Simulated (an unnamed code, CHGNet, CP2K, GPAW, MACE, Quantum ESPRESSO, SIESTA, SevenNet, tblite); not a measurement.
# Random packing of Ge16S84 (at. %) (83 atoms): one structure in several programs

Wanted: errors of other methods on random packing of Ge16S84 (at. %) (83 atoms). A plane-wave run serves as the reference.

Calculated with the unnamed code; Kohn-Sham DFT, PBE, PAW, plane waves.

**1. Starting point**

The cell holds 83 atoms: 13 Ge and 70 S. Cell: a = 12.944 Å, b = 12.944 Å, c = 12.944 Å, α = 90.0°, β = 90.0°, γ = 90.0°. 83 atoms (13 Ge, 70 S) packed at random in a cube at 2.44 g/cm³ and pushed apart as soft spheres; a start for melting by ab initio MD, not an equilibrated structure. Then every atom was moved at random, 0.03 Å r.m.s. a Cartesian component.

**2. Plane-wave reference**

The PAW files are the set soft_2.

The input, input.yaml:

```yaml
crystal:
  lattice:
    - [12.9445, 0.0, 0.0]
    - [0.0, 12.9445, 0.0]
    - [0.0, 0.0, 12.9445]
  atoms:
    - { symbol: Ge, position: [0.28153, 0.08734, 0.9695] }
    - { symbol: Ge, position: [0.15948, 0.74855, 0.82765] }
    - { symbol: Ge, position: [0.55773, 0.11187, 0.30523] }
    - { symbol: Ge, position: [0.57144, 0.59363, 0.57912] }
    [... 73 atom lines left out ...]
    - { symbol: S, position: [0.05204, 0.84409, 0.55054] }
    - { symbol: S, position: [0.78693, 0.48169, 0.56312] }
    - { symbol: S, position: [0.00709, 0.90347, 0.3547] }
    - { symbol: S, position: [0.11429, 0.24421, 0.37329] }
    - { symbol: S, position: [0.7527, 0.41112, 0.99123] }
    - { symbol: S, position: [0.6924, 0.80159, 0.25211] }
kpoints:
  mp_grid: { grid: [1, 1, 1] }
hamiltonian:
  xc: pbe
scf:
  occupations: { method: fermi_dirac, width: 0.05 }
output:
  forces: true
  eigenvalues: true
  populations: true
  stress: true
```

Command:

```
$ dft run input.yaml --threads 4 --pin off --max-ram 8192MiB --backend cpu --events-out ev --progress --plain --runs-dir out
```

Numbers of over 12 decimals in the logs are rounded to 6 here.

Output:

```text
[...]
Pseudopotentials: kind: paw
Pseudopotential: Ge, paw, valence charge 14, recommended cutoff 420 eV (normal), Ge.paw
Pseudopotential: S, paw, valence charge 6, recommended cutoff 420 eV (normal), S.paw
[... 5 lines on functional and potentials left out ...]
Crystal: 83 atoms, lattice volume = 2168.981 Å³
Basis set: ecut = 420 eV, 42379 PW (Γ), exchange–correlation on 180×180×180 points (8 copies of the dense FFT grid, shifted against one another)
Bands: 384, of which v1, the nominal top of the filled ones, is band 301 counted from 1 (300 counted from 0)
Symmetry: 1 space group operations
Space group: P1 (ITA 1), of the structure as read, at distance tolerance 1.3e-4 Å
k-points: 1
[... 5 lines on functional and potentials left out ...]
Initial density: superposition of atomic densities (neutral atoms: chi_scale 0, normalization atom), corrected by the library's trained network
Initial wavefunctions: pseudopotential atomic-orbital guess
[...]
SCF iter   1: F=—  HF=-118906.821524 eV  |F-HF|=—  |Δ(HF+E_count)|=         —  Δρ=6.54e-3  dr2=4.04e0  ethr=1.77e-3  ⟨swp⟩=6.0  Hψ=1433  notcnv=0  defer=21
preconditioner: auto → LDOS  [metal: Δε(μ)=0.034 eV  Ē_g=7.162 eV  σ=0.050 eV  W_gap=0.17  n_scr=388 (ndim 8)  ℏωp=17.3 eV  f_vac=0.046  D(μ)=73.42/eV (n_scr^D=514)  β→1.0]
[...]
SCF iter   9: F=—  HF=-118906.567566 eV  |F-HF|=—  |Δ(HF+E_count)|=   1.48e-7  Δρ=2.35e-6  dr2=2.93e-7  ethr=4.29e-10  ⟨swp⟩=3.0  Hψ=657  notcnv=0  defer=33
SCF iter  10: F=-118906.567566 eV  HF=-118906.567566 eV  |F-HF|=5.90e-8  |Δ(HF+E_count)|=   2.07e-8  Δρ=1.05e-6  dr2=6.97e-8  ethr=1.66e-11  ⟨swp⟩=9.0  Hψ=1467  notcnv=0
SCF 1 converged in 10 iterations: F = -118906.567566 eV  dr2 = 6.97e-8
[...]
SCF converged after 10 iterations
Free energy (F): -118906.567566 eV
Harris-Foulkes:  -118906.567566 eV  (|F-HF|=5.90e-8)
Internal energy: -118905.908141 eV  (E = F + TS)
E sigma→0 (E₀):  -118906.237854 eV
Entropy (-TS):   -0.659425 eV (-7.945 meV/atom)
Fermi energy:    3.623773 eV
--- Per-component energies (eV) ---
[...]
Σ components = -118906.567566   (vs F -118906.567566, Δ=0.00e0)
--- Forces (eV/Å), atoms counted from 1 ---
  atom   1  Ge     1.19446378     0.28982201    -0.85554553
  atom   2  Ge    -0.16614874    -0.16448476     0.42878359
  atom   3  Ge    -0.20378252    -0.08463293     0.56841288
  atom   4  Ge     0.44379177     0.79972567    -0.71262003
[...]
atom  83  S     -2.14719927     0.78607042    -1.96057161
  max |Σ_I F_I| component: 4.14e-5 eV/Å
--- Stress (GPa, compression-positive) ---
       -7.938359       0.558125      -0.268493
        0.558125      -5.807932       0.630890
       -0.268493       0.630890      -6.621681
  P = ⅓ Tr σ = -6.7893 GPa (-67.893 kbar)
--- Band table (eV) ---
  k-point 0: bands = ["-22.0507", "-22.0426", "-22.0122", "-21.9724", [... 368 levels ...], "6.5311", "6.5529", "6.5957", "6.6642", "6.6962", "6.9106", "6.9355", "7.0162", "7.0919", "7.1630", "7.3126", "7.4838"]
--- Löwdin populations: 83 sites ---
  site symbol       q [e]
     0     Ge     13.6672
     1     Ge     13.6486
     2     Ge     13.6281
[...]
82      S      5.8825
  spilling = 0.005659 (of n_electrons = 602.000000)
```

Elapsed: 28 s, on 4 threads of Intel Xeon Platinum 8259CL at 2.50GHz (Skylake/Cascade Lake), shared host; peak memory 2.7 GiB.

Reading the cycles: dr2 is the Hartree energy of the density residual (eV), the measure of convergence; HF is the Harris–Foulkes estimate of the energy, which meets the free energy F at convergence.

The run gave:

```
free energy                             : -118906.5676 eV
free energy per atom                    : -1432.6092 eV/atom
SCF cycles                              : 10
pressure                                : -6.789 GPa
r.m.s. force component                  : 0.8084 eV/Å
longest force                           : 3.012 eV/Å
Fermi energy                            : 3.624 eV
levels partly filled by over 2 per cent : 17
spilling of the projection              : 0.005659
```

Length of the force by element:

```
element  coordination  atoms  mean length of the force (eV/Å)  spread  least  most
     Ge           all     13                            0.968   0.340  0.410  1.50
      S           all     70                             1.34   0.574  0.322  3.01
```

Löwdin charges by element (they lack the spilled electrons, 0.041 e an atom on average):

| element | coordination | atoms | mean charge (e) | spread | least | most |
| --- | --- | --- | --- | --- | --- | --- |
| Ge | all | 13 | 0.339 | 0.0376 | 0.240 | 0.394 |
| S | all | 70 | -0.0143 | 0.110 | -0.243 | 0.289 |

The levels nearest the highest filled one (over half full), pooled over k-points and spins:

```
level less the highest filled one (eV)  occupation
                                -0.107        1.88
                               -0.0577        1.71
                               -0.0489        1.66
                               -0.0429        1.63
                               -0.0182        1.46
                                     0        1.30
                                0.0362       0.949
                                0.0903       0.468
                                 0.102       0.387
                                 0.129       0.248
                                 0.132       0.236
                                 0.159       0.143
```

The run ends at a pressure of -6.79 GPa, with forces up to 3.0 eV/Å.

**3. The other programs**

The programs:
- CHGNet: machine-learned potential, published weights.
- CP2K 2026.2: Gaussian basis with GTH pseudopotentials and a plane-wave density; labels give functional, basis (MOLOPT sets; SR short-range, UZH the newer set with its own potentials), grid cutoff/relative cutoff and solver (OT: orbital transformation; TRS4, TC2, SIGN: linear-scaling purification with its sparsity filter), or its built-in tight binding.
- GPAW 26.7.0: PAW with atomic orbitals (LCAO), plane waves or a real-space grid of spacing h.
- MACE: machine-learned potential, published weights.
- Quantum ESPRESSO 7.5: plane waves; labels (QE) give functional, pseudopotential set and cutoffs of waves/density.
- SIESTA 5.4.2: numerical atomic orbitals, whose automatically made sets are far from complete, with PseudoDojo norm-conserving potentials that we converted to its format (checked against plane waves on the same files for H, C, O, Si, Ge and Ca alone); labels give functional, basis size, energy shift and mesh cutoff.
- SevenNet: machine-learned potential, published weights.
- tblite 0.8.0: extended tight binding, driven from Python.

All use the same cell and atoms; the electronic-structure runs use the same k-mesh, and an electronic temperature of 580 K (0.05 eV) where levels are smeared.

Differences are against the plane-wave reference, forces as r.m.s. over components; share is that over the reference's r.m.s. force, slope the least-squares factor from reference forces to these. Total energies of different programs have different zeros and aren't compared.

| run | Δ force, r.m.s. (meV/Å) | share (%) | slope | Δ pressure (GPa) | cores | CPU time | memory (GiB) |
| --- | --- | --- | --- | --- | --- | --- | --- |
| reference | - | - | - | - | 4 | 1.7 min | 2.7 |
| CHGNet r2SCAN potential | 566 | 70.0 | 1.268 | -2.41 | 1 | - | - |
| CP2K PBE, DZVP-MOLOPT-SR, 350/50 Ry, diagonalisation | 55.4 | 6.85 | 0.969 | 0.350 | 2 | - | - |
| GPAW PBE, LCAO dzp, h 0.2 Å | 126 | 15.6 | 0.916 | - | 1 | - | - |
| GPAW PBE, LCAO dzp, h 0.2 Å, other mixer settings | 126 | 15.6 | 0.916 | - | 1 | - | - |
| GPAW PBE, LCAO dzp, h 0.28 Å (coarse) | 125 | 15.5 | 0.916 | - | 1 | - | - |
| GPAW PBE, LCAO szp(dzp), h 0.2 Å (coarse) | 292 | 36.2 | 0.814 | - | 1 | - | - |
| MACE MPA-0 medium potential | 240 | 29.7 | 0.954 | -0.353 | 1 | - | - |
| QE PBE, sssp-1.3.0-efficiency, 45/360 Ry | 3.08 | 0.381 | 1.003 | -0.0364 | 4 | - | - |
| SIESTA PBE, DZP, shift 0.01 Ry, mesh 300 Ry | 180 | 22.3 | 0.888 | -0.826 | 2 | - | - |
| SevenNet 0 potential | 368 | 45.5 | 0.963 | -0.961 | 1 | - | - |
| tblite GFN1-xTB | 744 | 92.0 | 1.613 | -9.37 | 1 | - | - |

Rows marked coarse were listed beforehand as settings not expected to be converged; some can still land near the reference.

CPU time is summed over cores on a shared host, where runs went side by side, so it is rough.

Mean charges by element (e), by run and scheme:

```csv
run,scheme,Ge,S
reference,Löwdin,+0.34,-0.01
"CP2K PBE, DZVP-MOLOPT-SR, 350/50 Ry, diagonalisation",Mulliken,+0.31,-0.06
"CP2K PBE, DZVP-MOLOPT-SR, 350/50 Ry, diagonalisation",Hirshfeld,+0.19,-0.04
"SIESTA PBE, DZP, shift 0.01 Ry, mesh 300 Ry",Hirshfeld,+0.19,-0.03
tblite GFN1-xTB,Mulliken,+0.33,-0.06
```

The reference's Löwdin charges lack the electrons that the projection spills, 0.041 e an atom on average.

Within one program, basis, potentials and functional, energies share a zero. Each run against its twin at the usual cutoff or grid and solver:

```csv
run,twin,Δ energy (meV/atom),"Δ force, r.m.s. (meV/Å)"
"GPAW PBE, LCAO dzp, h 0.2 Å, other mixer settings","LCAO dzp, h 0.2 Å",2.0e-4,2.89
"GPAW PBE, LCAO dzp, h 0.28 Å","LCAO dzp, h 0.2 Å",195,50.1
```

A second geometry, displaced anew (every atom was moved at random, 0.06 Å r.m.s. a Cartesian component), gives an energy difference that all programs can be tested on. The reference puts it at 6.194 meV/atom.

```
                                              run  energy less the first geometry's (meV/atom)  error (meV/atom)  force share at the second geometry (%)
         QE PBE, sssp-1.3.0-efficiency, 45/360 Ry                                        6.209            0.0149                                   0.365
                             SevenNet 0 potential                                       0.5567             -5.64                                    46.9
                          CHGNet r2SCAN potential                                        4.331             -1.86                                    70.9
                      GPAW PBE, LCAO dzp, h 0.2 Å                                        6.590             0.396                                    16.4
                                  tblite GFN1-xTB                                        7.867              1.67                                    92.9
                      MACE MPA-0 medium potential                                        1.472             -4.72                                    30.4
      SIESTA PBE, DZP, shift 0.01 Ry, mesh 300 Ry                                        5.696            -0.499                                    22.8
GPAW PBE, LCAO dzp, h 0.2 Å, other mixer settings                                        6.590             0.396                                    16.1
                     GPAW PBE, LCAO dzp, h 0.28 Å                                        6.747             0.553                                    16.2
```

**4. Summary of results**

- reference r.m.s. force component: 0.808 eV/Å
- nearest in forces: QE PBE, sssp-1.3.0-efficiency, 45/360 Ry, 0.38 %
- farthest in forces: tblite GFN1-xTB, 92 %

What this shows: PBE on plane waves or a grid with other potentials, cutoffs or grids, coarse settings apart, differs from the reference by 0.38 % (QE PBE, sssp-1.3.0-efficiency, 45/360 Ry) of the r.m.s. force; this holds the reference's own error, so differences of a few per cent don't tell which side is nearer the exact PBE result (QE's 45 Ry are 612 eV, against the reference's 420 eV). The PBE runs in local orbitals, coarse settings apart, differ by 6.8 % (CP2K PBE, DZVP-MOLOPT-SR, 350/50 Ry, diagonalisation) to 22 % (SIESTA PBE, DZP, shift 0.01 Ry, mesh 300 Ry); basis, grid and potentials can all enter. Tight binding differs by 92 % (tblite GFN1-xTB); it is another model, with fitted parameters of its own, and the xTB methods hold dispersion. Machine-learned potentials differ by 30 % (MACE MPA-0 medium potential) to 70 % (CHGNet r2SCAN potential); they were trained on other programs' data, some at another functional. Runs with settings chosen to be coarse differ by 16 % (GPAW PBE, LCAO dzp, h 0.28 Å) to 36 % (GPAW PBE, LCAO szp(dzp), h 0.2 Å), their programs' other errors included. The tblite GFN1-xTB pressure misses by -9.4 GPa. SIESTA PBE, DZP, shift 0.01 Ry, mesh 300 Ry softens the forces by a factor of 0.89 while following their directions (correlation 0.977). Charges hang on model, scheme and program or settings: among these rows the mean for Ge runs from +0.19 to +0.34 e. The energy difference between the two geometries, 6.19 meV/atom in the reference, is met best by QE PBE, sssp-1.3.0-efficiency, 45/360 Ry (+0.0149) and worst by SevenNet 0 potential (-5.64). In the reference: 17 levels are partly filled, by over 2 % (at Γ alone): at this level the cell shows no clear gap. Levels of broken or missing bonds inside a gap of the host would look the same. In the reference: mean Löwdin charges: Ge +0.34, S -0.01 e (they miss 0.57 % of the electrons, so they add up to more than the cell's charge). Periodic xTB results under one method name differ between programs and library versions. The potentials hold different valence shells: 602 electrons in the reference, 472 in GPAW and 472 in CP2K with DZVP-MOLOPT-SR; this bears on differences. GPAW's setups keep the filled d shell of Ge in the core. Machine-learned potentials mimic data converged in k, so the reference's own k-point error enters their differences. The reference's pressure of -6.8 GPa belongs to a cell and atoms that aren't relaxed at this level. The electronic-structure runs sample only Γ, in a cell whose shortest periodic width is 13 Å, which is coarse for a cell with partly filled levels.

[Also dropped from logs without a mark: logging warnings of Python, and SIESTA's first energy breakdown and zero terms.]

[Logs are printed without paths, hosts, clocks, repeated set-up lines and the standing remarks that a program may print on its own settings, such as how far it seeks lower states.]

[Hosts, paths, dates, database ids (printed as entryN), source tags and the programs' standing remarks are cut or masked in the printed files.]
